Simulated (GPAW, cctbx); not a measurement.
# Bonding in NiBi as X-rays see it

Question: by how much does bonding change the X-ray structure factors of NiBi, and what does a routine refinement make of it?

The structure was built from the NiAs structure type, with a starting volume within about 10 % of a database entry's, and then relaxed; it need not be the stable form. All numbers below are calculated.

## 1. Relax the structure

The density hangs on the geometry, so cell and atoms are relaxed first, with the symmetry held. The cutoff is set higher than for the density because stress converges slowly with plane waves.

Settings: GPAW 26.7.0, PBE, 570 eV, 6×6×3 k-points (along the axes of the calculation cell), Fermi–Dirac width 0.1 eV, spin-polarised, BFGS to 0.03 eV/Å.

```text
cell
1.0
     3.931436540    0.000000000    0.000000000
    -1.965718270    3.404723917    0.000000000
     0.000000000    0.000000000    5.950661563
Ni Bi
2 2
Direct
0.000000000 0.000000000 0.000000000
0.000000000 0.000000000 0.500000000
0.333333333 0.666666667 0.250000000
0.666666667 0.333333333 0.750000000
```

```console
$ OMP_NUM_THREADS=1 mpirun -n 4 gpaw python run.py > gpaw.log
```

```text
BFGS:    0      -23.734709        0.570763
BFGS:    1      -23.744565        0.573758
BFGS:    2      -23.888737        0.640101
BFGS:    3      -23.970495        0.614385
BFGS:    4      -24.000416        0.459816
BFGS:    5      -24.007596        0.414883
BFGS:    6      -24.033131        0.053236
BFGS:    7      -24.033519        0.005850
cell  4.1918 4.1918 5.2195  90.00 90.00 120.00
volume 79.426 A^3, largest force 0.000 eV/A, largest stress 0.05 GPa
```

The cell moved far, while the k-mesh and basis were chosen for the start, so the final shape may be somewhat biased.

After 7 steps the volume has changed by -0.3 % and the energy by -0.299 eV; the largest stress left is 0.05 GPa. It took 4.6 min on 4 cores of Arm Neoverse N1 (shared host), peak memory 1 GiB.

Relaxed structure: P6_3/mmc (no. 194), a = 4.1918 Å, b = 4.1918 Å, c = 5.2195 Å, α = 90.00°, β = 90.00°, γ = 120.00°.

```
atom  mult.    x    y    z
 Bi1      2  1/3  2/3  1/4
 Ni1      2    0    0    0
```

## 2. The all-electron density

X-rays see the whole electron density, so the PAW density is rebuilt with its core regions. Subtracting spherical free atoms from the same code cancels the cores and leaves the deformation density Δρ, the part due to bonding.

Settings: PBE, 450 eV, 7×7×5 k-points (along the axes of the calculation cell), Fermi–Dirac width 0.1 eV, spin-polarised; primitive cell of 4 atoms.

```console
$ OMP_NUM_THREADS=1 mpirun -n 4 gpaw python run.py > gpaw.log
```

```text
|iter:   1|       0s |  -27.001263 | +0.27 |       |  +3.0028|
|iter:   2|       5s |  -24.962419 | -1.48 | -0.94 |  +2.8663|
|iter:   3|       9s |  -23.688382 | -1.34 | -1.04 |  +2.1997|
...
|iter:  13|      56s |  -24.009375c| -6.33 | -4.03c|  +0.0023|
|iter:  14|      61s |  -24.009371c| -7.33 | -4.37c|  +0.0011|
|iter:  15|      66s |  -24.009371c| -8.21c| -4.90c|  +0.0002|
```

```text
grid (42, 42, 54)  electrons 222.000  moved by bonding 0.738 e
deformation density beyond 0.5 A of the nuclei: max 0.324, min -0.052 e/A^3
atom        x       y       z   Voronoi charge  moment
Bi1    0.3333  0.6667  0.2500      0.274       0.00
Bi2    0.6667  0.3333  0.7500      0.274       0.00
Ni3    0.0000  0.0000  0.0000     -0.274       0.00
Ni4    0.0000  0.0000  0.5000     -0.274       0.00
mean inner potential of superposed free atoms 23.727 V
total magnetic moment 0.000 muB
```

Deformation density in a plane through the shortest contact of the Ni atom at the origin, in 0.01 e/Å³ (clipped at ±99); x from -1.6 to 4.2 Å, y from 2.4 down to -2.4 Å:

```text
  .   .  -3  -3  -3  -2  -2  -2  -2  -2  -2  -3  -3  -3   .   .
  0   .  -3  -3  -2  -1  -1  -2  -2  -1  -1  -2  -3  -3   .   0
 -2  -3  -1   0   0   0  -1  -1  -1  -1   0   0   0  -1  -3  -2
  2   1   2   3   2   0   0   0   0   0   0   2   3   2   1   2
  3   3   2   0   2   2   1   1   1   1   2   2   0   2   3   3
  1   2   0   2   .  31   0   2   2   0  31   .   2   0   2   2
  1   2  -1   .   .   .   0   2   2   0   .   .   .  -1   3   1
  1   2   0  18   .  -2  -1   2   2  -1  -2   .  18   0   2   1
  1   1   1   1   3   0   2   3   3   2   0   3   1   1   1   1
  0   0   0   0   1   3   3   1   1   3   3   1   0   0   0   0
 -1  -1  -1   0   0   0  -1  -2  -2  -1   0   0   0  -1  -1  -1
 -2  -2  -1  -1  -2  -3  -2   2   2  -2  -3  -2  -1  -1  -2  -2
 -2  -2  -2  -2  -3  -4  -3   .   .  -3  -4  -3  -2  -2  -2  -2
```

Atoms in or within 0.15 Å of the plane: Bi (3.9, 2.4), Bi (-1.3, 2.4), Bi (1.3, -2.4), Ni (0.0, 0.0), Ni (2.6, 0.0) Å. Dots mark points within about 0.45 Å of a nucleus; large values next to them are atomic features.

Ni gains most (-0.27 e) and Bi loses most (+0.27 e), which isn't the order of electronegativity: valence and coordination count too, and Voronoi cells cut space at the midplane whatever the atoms' sizes. Along the shortest contact from the Ni atom at the map's origin, Ni–Ni at 2.61 Å, Δρ is +0.03 e/Å³ at the midpoint: little piles up between the atoms. At the midpoints of other shortest contacts it is +0.03 (Bi–Ni, 2.75 Å) e/Å³. Point values carry grid noise of about 0.01 e/Å³. The moments given at the start die out. The run needed 15 iterations, 81 s.

## 3. Structure factors

The Fourier components of Δρ, added to those of the free atoms, give the static X-ray structure factors; the Mott–Bethe relation turns them into the Fourier components V of the potential that fast electrons feel.

```text
static structure factors of the conventional cell: F in electrons, V (Mott-Bethe) in volts
   h  k  l      d  |F| table  |F| free   |F| DFT   change   |V| free  |V| DFT  change %
   1  0  0  3.6302    26.544    26.490    25.908   -0.582     0.388    0.830    114.1
   1  0  1  2.9803   126.223   126.161   126.145   -0.016     9.021    9.029      0.1
   0  0  2  2.6098    96.893    96.970    96.589   -0.381     5.121    5.271      2.9
   1  0  2  2.1190   109.080   108.830   108.935    0.105     7.818    7.790     -0.3
   1  1  0  2.0959   175.796   175.526   175.535    0.009    11.781   11.779     -0.0
   2  0  0  1.8151    25.198    25.433    25.440    0.007     0.298    0.297     -0.5
   2  0  1  1.7144   109.183   109.169   109.118   -0.051     5.867    5.876      0.1
   1  1  2  1.6341    86.967    87.172    87.146   -0.026     3.518    3.522      0.1
   1  0  3  1.5689   105.771   105.757   105.778    0.021     5.399    5.396     -0.1
   2  0  2  1.4901    94.947    94.758    94.896    0.138     5.669    5.651     -0.3
   2  1  0  1.3721    24.635    24.757    24.712   -0.044     0.244    0.249      2.0
   2  1  1  1.3270    98.851    98.821    98.852    0.031     4.567    4.564     -0.1
   0  0  4  1.3049   145.430   145.281   145.380    0.099     7.538    7.529     -0.1
   2  0  3  1.2560    96.455    96.418    96.457    0.038     4.310    4.306     -0.1
```

The largest X-ray change is -0.58 e on 100, 2.2 % of |F|. For electrons V goes as (Z − F)/g², so a change of F counts against Z − F, which is small at low angle and wherever the atoms' terms cancel: |V| of 100 moves by +114.1 % (0.39 to 0.83 V) against -2.2 % in |F|. The last three rows change by 0.10 e or less, against 0.58 e at the top: the effect is concentrated at low angle. The tabulated Hartree–Fock atoms differ from the free DFT atoms by up to 0.27 e, so the choice of reference atom matters too.

## 4. Refining ordinary atoms against data with bonding

Routine crystallography fits spherical atoms. To see the bias, intensities are simulated from tabulated atoms plus the DFT change ΔF, so that bonding alone can misfit (2512 reflections of the full sphere, merged to the counts below, to 0.5 Å, 1.5 % proportional noise plus counting noise, assumed isotropic U as listed, Δρ smeared by the mean U) and refined with cctbx over different ranges.

| range | data | R1 | GooF | U Bi1 (true 0.0055) | U Ni1 (true 0.0084) | largest shift (Å) | Δρ max, min (e/Å³) |
| --- | --- | --- | --- | --- | --- | --- | --- |
| all data | 155 | 0.0026 | 1.02 | 0.0055 | 0.0084 | 0.0000 | 0.33, -0.28 |
| low resolution, d > 0.84 | 38 | 0.0025 | 1.09 | 0.0055 | 0.0083 | 0.0000 | 0.22, -0.14 |
| high order, d < 0.75 | 103 | 0.0028 | 0.99 | 0.0055 | 0.0084 | 0.0000 | 0.29, -0.27 |
| occupancies free, d > 0.7 | 61 | 0.0023 | 1.07 | 0.0055 | 0.0086 | 0.0000 | 0.28, -0.17 |

With all data GooF is 1.02, so at this noise the bonding hardly shows; the top residual peak, near noise level, lies 0.56 Å from Ni and 2.27 Å from Ni. No U is off by more than 3 s.u. at low resolution. Symmetry fixes every coordinate, so the shifts are zero by construction. With Bi1 held at 1 and the scale free, the other occupancies refine to Ni1 1.005(0.002), within three s.u. of full.

## 5. Answer

Bonding moves 0.74 e in the primitive cell of NiBi and changes the structure factors of the conventional cell in the table above by at most 0.58 e (100, 2.2 %). The shortest bond, Ni–Ni, has Δρ = +0.03 e/Å³ at its midpoint. With all data GooF is 1.02, so at this noise the bonding hardly shows. Limits: static density, frozen cores, no spin–orbit coupling.

[Outputs are excerpts: Python notices, other lines and further rows are left out; steps that failed or that the build refused (PBEsol, TPSS) are not shown.]

[Logs are printed without paths, hosts, clocks, repeated set-up lines and the standing remarks that a program may print on its own settings, such as how far it seeks lower states.]
